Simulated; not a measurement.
## Dielectric function and optical constants of Bi4TeSe5 (model structure)

Aim: the dielectric function of Bi4TeSe5 (model structure), and the optical constants that follow from it. The structure is a model built here, which may or may not match a known phase. It was built so: 1 of 6 Se sites of a 2-fold cell of Bi2Se3 given to Te at random.

Calculated with an electronic-structure code; DFT, r2SCAN, plane-wave PAW, default files, scalar-relativistic, independent-particle optical response without local fields.

## (1) Set-up

The cell holds 10 atoms: 4 Bi, 1 Te and 5 Se. Its edges and angles: a = 7.264 Å, b = 9.962 Å, c = 8.388 Å, α = 77.8°, β = 30.0°, γ = 83.0°. It derives from Bi2Se3. 1 of 6 Se sites of a 2-fold cell of Bi2Se3 given to Te at random.

## (2) Relaxation

Spectra hang on bond lengths, so the cell is first brought to its minimum.

This step: DFT, r2SCAN, plane-wave PAW, default files, scalar-relativistic, relaxation.

The input, input.yaml:

```yaml
crystal:
  lattice:
    - [0.0, 7.26449119, 0.0]
    - [2.09707797, 1.21074853, 9.66319492]
    - [4.19415595, 7.26449119, 0.0]
  atoms:
    - { symbol: Bi, position: [0.59430281, 0.79705342, 0.10534617] }
    - { symbol: Bi, position: [0.40375561, 0.20001824, 0.39743263] }
    - { symbol: Bi, position: [0.60128226, 0.79669154, 0.59903179] }
    - { symbol: Bi, position: [0.40112197, 0.20126102, 0.89947014] }
    - { symbol: Te, position: [0.7832021, 0.36523016, 0.82154502] }
    - { symbol: Se, position: [0.2135966, 0.63296805, 0.68292141] }
    - { symbol: Se, position: [0.00063115, 0.00117329, 0.99864463] }
    - { symbol: Se, position: [0.7869851, 0.36542001, 0.32001933] }
    - { symbol: Se, position: [0.20856853, 0.63497283, 0.18466147] }
    - { symbol: Se, position: [0.00204531, 0.00054884, 0.49749445] }
kpoints:
  mp_grid: { grid: [6, 2, 5] }
scf:
  occupations: { method: fermi_dirac, width: 0.05 }
hamiltonian:
  xc: r2scan
  pseudopotentials: { kind: paw }
output:
  forces: true
  stress: true
relax:
  f_tol: 0.02
  max_steps: 50
  cell: {}
```

Launch:

```sh
$ dft run input.yaml --threads 8 --pin off --max-ram 20480MiB --backend cpu --events-out ev --progress --plain --runs-dir out
```

Numbers of over 12 decimals in the logs are rounded to 6 here.

What it wrote:

```text
Engine: dft, aarch64-unknown-linux-gnu
Pseudopotentials: kind: paw
Pseudopotential: Bi, paw, valence charge 15, recommended cutoff 500 eV (meta_gga), Bi.paw
Pseudopotential: Te, paw, valence charge 16, recommended cutoff 500 eV (meta_gga), Te.paw
Pseudopotential: Se, paw, valence charge 16, recommended cutoff 500 eV (meta_gga), Se.paw
Functional definition: r2SCAN
  parameter k0 = 0.174
  parameter k1 = 0.065
  parameter a1 = 4.9479
  exchange = r2scan_x(k0 = k0, k1 = k1, a1 = a1)
  correlation = r2scan_c
Crystal: 10 atoms, lattice volume = 294.422 Å³
Basis set: ecut = 500 eV, 7493 PW (Γ), exchange–correlation on 216×300×256 points (64 copies of the dense FFT grid, shifted against one another)
Bands: 94, of which v1, the nominal top of the filled ones, is band 78 counted from 1 (77 counted from 0)
Symmetry: 1 space group operations
Space group: P1 (ITA 1), of the structure as read, at distance tolerance 6.7e-5 Å
k-points: 32 of 60 (time reversal used)
Non-local potential: Bi, projectors of the file, l = 0: 2, l = 1: 2, l = 2: 2, l = 3: 2
Non-local potential: Te, projectors of the file, l = 0: 2, l = 1: 2, l = 2: 2, l = 3: 2
Non-local potential: Se, projectors of the file, l = 0: 2, l = 1: 2, l = 2: 3, l = 3: 1
PAW form: soft (Blöchl's): semilocal exchange-correlation on the pseudo side does not see the compensation charge
PAW frozen core: Bi, regenerated for the run's functional (the file was generated under x = pbe(κ = 0.804, μ = 0.219515), c = pbe(β = 0.066725))
PAW frozen core: Te, regenerated for the run's functional (the file was generated under x = pbe(κ = 0.804, μ = 0.219515), c = pbe(β = 0.066725))
PAW frozen core: Se, regenerated for the run's functional (the file was generated under x = pbe(κ = 0.804, μ = 0.219515), c = pbe(β = 0.066725))
PAW one-centre angular grid: Bi, 590 points (default); XC on 160 Gauss nodes
PAW one-centre angular grid: Te, 590 points (default); XC on 160 Gauss nodes
PAW one-centre angular grid: Se, 590 points (default); XC on 160 Gauss nodes
Initial density: superposition of atomic densities (neutral atoms: chi_scale 0, normalization atom), corrected by the library's trained network
Initial wavefunctions: pseudopotential atomic-orbital guess
Functional: x = r2scan, c = r2scan; τ floored in thin density (d = 2e-4 eV/Å³)
SCF iter   1: F=—  HF=-84033.391833 eV  |F-HF|=—  |Δ(HF+E_count)|=         —  Δρ=4.62e-3  dr2=1.16e-1  dr2_τ=2.22e-2  ethr=1.77e-3  ⟨swp⟩=6.4  Hψ=12103  notcnv=0  defer=27
preconditioner: auto → Resta (q_TF=auto, 2.454 Å⁻¹)  ε∞=3.8  [insulator: Δε(μ)=0.420 eV  Ē_g=9.702 eV  σ=0.050 eV  W_gap=0.97  n_scr=80 (ndim 8)  ℏωp=16.2 eV  f_vac=0.028  D(μ)=0.02/eV (n_scr^D=0)  ε∞_Penn≈3.8]
SCF iter   2: F=—  HF=-84033.405714 eV  |F-HF|=—  |Δ(HF+E_count)|=   1.39e-2  Δρ=2.21e-3  dr2=1.71e-2  dr2_τ=9.28e-4  ethr=7.46e-5  ⟨swp⟩=2.3  Hψ=5126  notcnv=0  defer=227
SCF iter   3: F=—  HF=-84033.406484 eV  |F-HF|=—  |Δ(HF+E_count)|=   7.70e-4  Δρ=9.53e-4  dr2=4.34e-3  dr2_τ=1.11e-4  ethr=1.10e-5  ⟨swp⟩=3.0  Hψ=5294  notcnv=0  defer=131
automatic band count: iteration 3 solves 91 bands in place of 94: the levels show a gap, and the empty bands left out lie too high to hold charge; the band table lists the bands solved (type scf.n_extra_bands for more)
SCF iter   4: F=—  HF=-84033.406772 eV  |F-HF|=—  |Δ(HF+E_count)|=   2.89e-4  Δρ=3.50e-4  dr2=7.29e-4  dr2_τ=1.83e-5  ethr=2.78e-6  ⟨swp⟩=2.0  Hψ=3352  notcnv=0  defer=131
SCF iter   5: F=—  HF=-84033.406832 eV  |F-HF|=—  |Δ(HF+E_count)|=   5.91e-5  Δρ=1.50e-4  dr2=6.15e-5  dr2_τ=1.65e-6  ethr=4.68e-7  ⟨swp⟩=2.2  Hψ=3646  notcnv=0  defer=131
SCF iter   6: F=—  HF=-84033.406969 eV  |F-HF|=—  |Δ(HF+E_count)|=   1.38e-4  Δρ=3.41e-5  dr2=3.92e-6  dr2_τ=1.29e-7  ethr=3.94e-8  ⟨swp⟩=2.0  Hψ=4637  notcnv=0  defer=131
SCF iter   7: F=—  HF=-84033.406972 eV  |F-HF|=—  |Δ(HF+E_count)|=   2.33e-6  Δρ=1.02e-5  dr2=5.42e-7  dr2_τ=2.30e-8  ethr=2.51e-9  ⟨swp⟩=2.0  Hψ=5277  notcnv=0  defer=131
SCF iter   8: F=-84033.406972 eV  HF=-84033.406972 eV  |F-HF|=1.60e-8  |Δ(HF+E_count)|=   4.03e-9  Δρ=3.74e-6  dr2=5.51e-8  dr2_τ=2.24e-9  ethr=6.41e-11  ⟨swp⟩=5.0  Hψ=11275  notcnv=0
SCF 1 converged in 8 iterations: F = -84033.406972 eV  dr2 = 5.51e-8
  greatest PAW one-centre occupation: 1.000 electrons in one spin orbital (limit 2), on the Se atom at site 8 (counted from 0), in its partial waves of l = 2
relax step   1: F+E_penalty+E_count = -84033.40697173 eV  Δ(F+E_penalty+E_count) = +0.000e0 eV  max|allowed force component| = 1.298e0 eV/Å  Δτ_max = 0.0000 Å  P = +1.282 GPa  Ω = 294.422 Å³  (8 SCF iters, dr2 threshold 1.00e-7 eV, accepted)
Crystal: 10 atoms, lattice volume = 304.409 Å³
Basis set: ecut = 500 eV, 7763 PW (Γ), exchange–correlation on 216×300×256 points (64 copies of the dense FFT grid, shifted against one another)
Initial density: handed on by an earlier stage of this run
Initial wavefunctions: those handed on with the density
iter 1 solved again at ethr=3.65e-4 eV; its pass at ethr=3.10e-3 eV (dr2=5.69e-1 eV) is discarded
SCF iter   1: F=—  HF=-84031.921964 eV  |F-HF|=—  |Δ(HF+E_count)|=         —  Δρ=1.00e-2  dr2=5.75e-1  dr2_τ=2.54e0  ethr=3.65e-4  ⟨swp⟩=1.9  Hψ=13041  notcnv=0
automatic band count: iteration 1 solves 90 bands in place of 94: the levels show a gap, and the empty bands left out lie too high to hold charge; the band table lists the bands solved (type scf.n_extra_bands for more)
preconditioner: auto → Resta (q_TF=auto, 2.441 Å⁻¹)  ε∞=4.3  [insulator: Δε(μ)=0.560 eV  Ē_g=8.801 eV  σ=0.050 eV  W_gap=0.99  n_scr=80 (ndim 8)  ℏωp=15.9 eV  f_vac=0.050  D(μ)=0.01/eV (n_scr^D=0)  ε∞_Penn≈4.3]
SCF iter   2: F=—  HF=-84033.452308 eV  |F-HF|=—  |Δ(HF+E_count)|=    1.53e0  Δρ=4.44e-3  dr2=1.01e-1  dr2_τ=3.02e-3  ethr=3.65e-4  ⟨swp⟩=3.8  Hψ=5128  notcnv=0
SCF iter   3: F=—  HF=-84033.445955 eV  |F-HF|=—  |Δ(HF+E_count)|=   6.35e-3  Δρ=2.46e-3  dr2=2.52e-2  dr2_τ=5.40e-4  ethr=6.49e-5  ⟨swp⟩=2.3  Hψ=3608  notcnv=0  defer=1
SCF iter   4: F=—  HF=-84033.450154 eV  |F-HF|=—  |Δ(HF+E_count)|=   4.20e-3  Δρ=1.03e-3  dr2=7.46e-3  dr2_τ=1.81e-4  ethr=1.61e-5  ⟨swp⟩=2.1  Hψ=5610  notcnv=0  defer=3
SCF iter   5: F=—  HF=-84033.450103 eV  |F-HF|=—  |Δ(HF+E_count)|=   5.10e-5  Δρ=3.52e-4  dr2=6.37e-4  dr2_τ=1.73e-5  ethr=4.78e-6  ⟨swp⟩=2.0  Hψ=5274  notcnv=0  defer=3
SCF iter   6: F=—  HF=-84033.450416 eV  |F-HF|=—  |Δ(HF+E_count)|=   3.13e-4  Δρ=1.34e-4  dr2=7.99e-5  dr2_τ=1.57e-6  ethr=4.08e-7  ⟨swp⟩=2.0  Hψ=4729  notcnv=0  defer=3
[...]
relax step   3: F+E_penalty+E_count = -84033.60042291 eV  Δ(F+E_penalty+E_count) = -1.500e-1 eV  max|allowed force component| = 9.413e-1 eV/Å  Δτ_max = 0.2000 Å  P = +0.354 GPa  Ω = 307.122 Å³  energy of the carried Pulay correction = -1.266e-3 eV  (8 SCF iters, dr2 threshold 1.00e-6 eV, accepted)
[...]
relax step   4: F+E_penalty+E_count = -84033.70122525 eV  Δ(F+E_penalty+E_count) = -1.008e-1 eV  max|allowed force component| = 1.192e-1 eV/Å  Δτ_max = 0.1875 Å  P = +0.387 GPa  Ω = 308.633 Å³  energy of the carried Pulay correction = -1.413e-3 eV  (8 SCF iters, dr2 threshold 1.00e-6 eV, accepted)
[...]
relax step   5: F+E_penalty+E_count = -84033.73276614 eV  Δ(F+E_penalty+E_count) = -3.154e-2 eV  max|allowed force component| = 5.934e-2 eV/Å  Δτ_max = 0.1274 Å  P = +0.180 GPa  Ω = 309.769 Å³  energy of the carried Pulay correction = -1.523e-3 eV  (8 SCF iters, dr2 threshold 1.00e-6 eV, accepted)
[...]
relax step   6: F+E_penalty+E_count = -84033.73782547 eV  Δ(F+E_penalty+E_count) = -5.059e-3 eV  max|allowed force component| = 4.068e-2 eV/Å  Δτ_max = 0.0544 Å  P = +0.037 GPa  Ω = 313.962 Å³  energy of the carried Pulay correction = -1.925e-3 eV  (7 SCF iters, dr2 threshold 3.02e-7 eV, accepted)
[...]
relax step   7: F+E_penalty+E_count = -84033.73930762 eV  Δ(F+E_penalty+E_count) = -1.482e-3 eV  max|allowed force component| = 1.519e-2 eV/Å  Δτ_max = 0.0238 Å  P = -0.017 GPa  Ω = 313.807 Å³  energy of the carried Pulay correction = -1.910e-3 eV  (7 SCF iters, dr2 threshold 1.03e-7 eV, accepted)
[...]
relax step   8: F+E_penalty+E_count = -84033.73957291 eV  Δ(F+E_penalty+E_count) = -2.653e-4 eV  max|allowed force component| = 1.361e-2 eV/Å  Δτ_max = 0.0080 Å  P = +0.007 GPa  Ω = 314.083 Å³  energy of the carried Pulay correction = -1.937e-3 eV  (9 SCF iters, accepted)
Basis set: ecut = 500 eV, 7999 PW (Γ), exchange–correlation on 216×320×256 points (64 copies of the dense FFT grid, shifted against one another)
Initial wavefunctions: pseudopotential atomic-orbital guess (no wavefunctions were taken with the density)
iter 1 solved again at ethr=6.93e-8 eV; its pass at ethr=3.10e-3 eV (dr2=1.08e-4 eV) is discarded
SCF iter   1: F=—  HF=-84033.729906 eV  |F-HF|=—  |Δ(HF+E_count)|=         —  Δρ=5.42e-4  dr2=2.18e-5  dr2_τ=1.78e-5  ethr=6.93e-8  ⟨swp⟩=4.1  Hψ=21344  notcnv=0
preconditioner: auto → Resta (q_TF=auto, 2.428 Å⁻¹)  ε∞=3.7  [insulator: Δε(μ)=0.766 eV  Ē_g=9.605 eV  σ=0.050 eV  W_gap=1.00  n_scr=80 (ndim 8)  ℏωp=15.7 eV  f_vac=0.083  D(μ)=0.00/eV (n_scr^D=0)  ε∞_Penn≈3.7]
SCF iter   2: F=—  HF=-84033.740443 eV  |F-HF|=—  |Δ(HF+E_count)|=   1.05e-2  Δρ=2.73e-4  dr2=6.31e-6  dr2_τ=9.45e-5  ethr=1.40e-8  ⟨swp⟩=3.0  Hψ=4606  notcnv=0
SCF iter   3: F=—  HF=-84033.742211 eV  |F-HF|=—  |Δ(HF+E_count)|=   1.77e-3  Δρ=6.78e-5  dr2=2.74e-6  dr2_τ=5.65e-6  ethr=4.04e-9  ⟨swp⟩=2.1  Hψ=3907  notcnv=0
SCF iter   4: F=—  HF=-84033.742313 eV  |F-HF|=—  |Δ(HF+E_count)|=   1.02e-4  Δρ=9.11e-6  dr2=8.28e-8  dr2_τ=8.93e-8  ethr=1.75e-9  ⟨swp⟩=2.0  Hψ=3905  notcnv=0
SCF iter   5: F=—  HF=-84033.742315 eV  |F-HF|=—  |Δ(HF+E_count)|=   1.66e-6  Δρ=1.73e-6  dr2=8.00e-9  dr2_τ=1.60e-9  ethr=5.31e-11  ⟨swp⟩=2.0  Hψ=5505  notcnv=0
SCF iter   6: F=—  HF=-84033.742315 eV  |F-HF|=—  |Δ(HF+E_count)|=   2.81e-8  Δρ=6.11e-7  dr2=2.43e-9  dr2_τ=3.33e-11  ethr=5.13e-12  ⟨swp⟩=2.0  Hψ=5504  notcnv=0
SCF iter   7: F=—  HF=-84033.742315 eV  |F-HF|=—  |Δ(HF+E_count)|=   1.44e-9  Δρ=2.26e-7  dr2=6.35e-10  dr2_τ=5.22e-12  ethr=1.56e-12  ⟨swp⟩=2.0  Hψ=3860  notcnv=0
SCF iter   8: F=—  HF=-84033.742315 eV  |F-HF|=—  |Δ(HF+E_count)|=  1.89e-10  Δρ=9.89e-8  dr2=1.41e-10  dr2_τ=1.30e-12  ethr=1.00e-12  ⟨swp⟩=1.4  Hψ=3043  notcnv=0
SCF iter   9: F=-84033.742315 eV  HF=-84033.742315 eV  |F-HF|=4.37e-11  |Δ(HF+E_count)|=  1.46e-11  Δρ=4.33e-8  dr2=2.57e-11  dr2_τ=2.76e-13  ethr=1.00e-12  ⟨swp⟩=4.1  Hψ=8926  notcnv=0
SCF 9 converged in 9 iterations: F = -84033.742315 eV  dr2 = 2.57e-11
relax step   9: F+E_penalty+E_count = -84033.74231457 eV  Δ(F+E_penalty+E_count) = -2.742e-3 eV  max|allowed force component| = 1.360e-2 eV/Å  Δτ_max = 0.0000 Å  P = +0.014 GPa  Ω = 314.083 Å³  stress off target by 2.09e-2 GPa  SCF on the basis re-selected at this cell (its energy is not comparable with the rows above)  (9 SCF iters)
basis re-selected at this cell: Δ(F+E_penalty+E_count) = -2.742e-3 eV, ΔP = +0.007 GPa vs the last step (what re-selecting the basis moved, of the pressure what is left beyond the Pulay correction that the steps carried, after the strain that the cell walked since its last selection, with what the two solves' SCF thresholds leave and, on support functions, any second-order correction that the steps lacked; it is no measure of the basis error at this ecutwfc). The dense FFT grid was sized anew with the basis: this SCF ran on 54×80×64 points, the steps before it on 54×75×64, so part of this shift can come from that change (see relax.cell in the input reference). [rest of the remark cut]
SCF converged after 9 iterations
Free energy (F): -84033.742315 eV
Harris-Foulkes:  -84033.742315 eV  (|F-HF|=4.37e-11)
Internal energy: -84033.742296 eV  (E = F + TS)
E sigma→0 (E₀):  -84033.742305 eV
Entropy (-TS):   -0.000018 eV (-0.002 meV/atom)
Fermi energy:    8.046610 eV
--- Per-component energies (eV) ---
  E_band       = -2831.852929
  E_kinetic    = 1970.682510
  E_local      = -21231.082514  (includes V_loc(G=0)·N_el)
  E_nonlocal   = -1033.979689
  E_hartree    = 9596.234577
  E_xc         = -1171.449994
  E_vxc        = -1267.293436  (∫ρ·V_xc dr)
  E_paw        = -57064.068975  (= ΣΔE_a)
  E_vpaw       = -538.545364  (= ΣTr[D̂ρ^β])
  E_aug_tail   = -0.002133  (compensation charges beyond the density's cutoff)
  E_vtau       = 75.898231  (kinetic-family band-sum trace: ∫τ·v_τ [+ j·A + Jᵃ·Aᵃ] dr)
  E_ewald      = -15095.039271
  E_core_change = -5.036807  (= ΣΔE_core)
  E_smearing   = -0.000018  (= −TS)
  E_closure    = -0.000000  (closes the sum)
  Σ components = -84033.742315   (vs F -84033.742315, Δ=0.00e0)
--- Forces (eV/Å), atoms counted from 1 ---
  atom   1  Bi    -0.00106932    -0.00798735     0.00352617
  atom   2  Bi     0.00021934     0.00678431     0.01360325
  atom   3  Bi     0.00075180    -0.00831530    -0.00077746
  atom   4  Bi    -0.00111601    -0.00495684    -0.00529384
  atom   5  Te    -0.00025816     0.00216381    -0.00348841
  atom   6  Se     0.00094742     0.00429702     0.00114458
  atom   7  Se    -0.00028433     0.00675048    -0.00124872
  atom   8  Se     0.00033831    -0.00444531    -0.00449594
  atom   9  Se    -0.00021236     0.00445692     0.00102819
  atom  10  Se     0.00068316     0.00125136    -0.00399653
  max |Σ_I F_I| component: 1.27e-6 eV/Å
--- Stress (GPa, compression-positive) ---
        0.006732       0.000431       0.000796
        0.000431       0.015551      -0.001192
        0.000796      -0.001192       0.020637
  P = ⅓ Tr σ = 0.0143 GPa (0.143 kbar)
--- Relaxed structure (8 steps of the walk, 8 accepted, 1 SCFs on fresh bases) ---
  F+E_penalty+E_count = -84033.74231457 eV   max|allowed force component| = 1.360e-2 eV/Å   (the final SCF, on the basis selected at the relaxed cell)
  cell:  # Å, volume = 314.0832 Å³
    - [0.00050276, 7.273876, 0.00580092]
    - [2.104278, 1.220174, 10.268708]
    - [4.206001, 7.274167, 0.00642824]
  atoms:
    - { symbol: Bi, position: [0.603117, 0.808663, 0.096368] }
    - { symbol: Bi, position: [0.398360, 0.185544, 0.407552] }
    - { symbol: Bi, position: [0.604009, 0.810545, 0.595181] }
    - { symbol: Bi, position: [0.390354, 0.183419, 0.908666] }
    - { symbol: Te, position: [0.786616, 0.360008, 0.820070] }
    - { symbol: Se, position: [0.220441, 0.660336, 0.670581] }
    - { symbol: Se, position: [-0.00250093, -0.00530657, 1.003150] }
    - { symbol: Se, position: [0.777147, 0.333700, 0.333144] }
    - { symbol: Se, position: [0.219432, 0.660959, 0.170236] }
    - { symbol: Se, position: [-0.00148452, -0.0025298, 0.501618] }
```

It took 4.5 min on 8 threads of Arm Neoverse V1, shared host; peak memory 3 GiB.

The steps of the relaxation:

```tsv
step	energy less that of the first step (eV)	largest force component (eV/Å)	pressure (GPa)	volume (Å³)
1	0.0000	1.2980	1.28	294.42
2	-0.0435	1.3198	-0.53	304.41
3	-0.1935	0.9413	0.35	307.12
4	-0.2943	0.1192	0.39	308.63
5	-0.3258	0.0593	0.18	309.77
6	-0.3309	0.0407	0.04	313.96
7	-0.3323	0.0152	-0.02	313.81
8	-0.3326	0.0136	0.01	314.08
9*	-0.3353	0.0136	0.01	314.08
```

Relaxation steps marked * repeat the geometry before them on a plane-wave basis chosen anew for their cell, so energy and pressure can jump there.

```tsv
cell as run	before	after	change
a (Å)	7.264	7.274	+0.1 %
b (Å)	9.962	10.553	+5.9 %
c (Å)	8.388	8.403	+0.2 %
α (°)	77.85	78.42	+0.7 %
β (°)	30.00	30.03	+0.1 %
γ (°)	83.02	83.31	+0.4 %
volume (Å³/atom)	29.44	31.41	+6.7 %
```

The atoms that moved most (Å, as changes of fractional coordinates times the final cell):

```tsv
atom	dx	dy	dz	length
Se8	-0.012	-0.015	-0.326	0.326
Se6	0.006	-0.007	0.281	0.281
Se9	-0.006	0.006	0.267	0.267
Bi4	0.001	-0.033	-0.183	0.186
Bi2	0.012	0.017	-0.149	0.150
Bi3	0.013	0.009	0.142	0.143
Bi1	-0.013	0.013	0.119	0.121
Se7	0.005	0.002	-0.067	0.067
```

The relaxation ends with a largest force component of 0.014 eV/Å and a pressure of 0.01 GPa.

[end of part 1 of 3]

[Logs are printed without paths, hosts, clocks, repeated set-up lines and the standing remarks that a program may print on its own settings, such as how far it seeks lower states.]

[Hosts, paths, dates, database ids (printed as entryN), source tags and the programs' standing remarks are cut or masked in the printed files.]
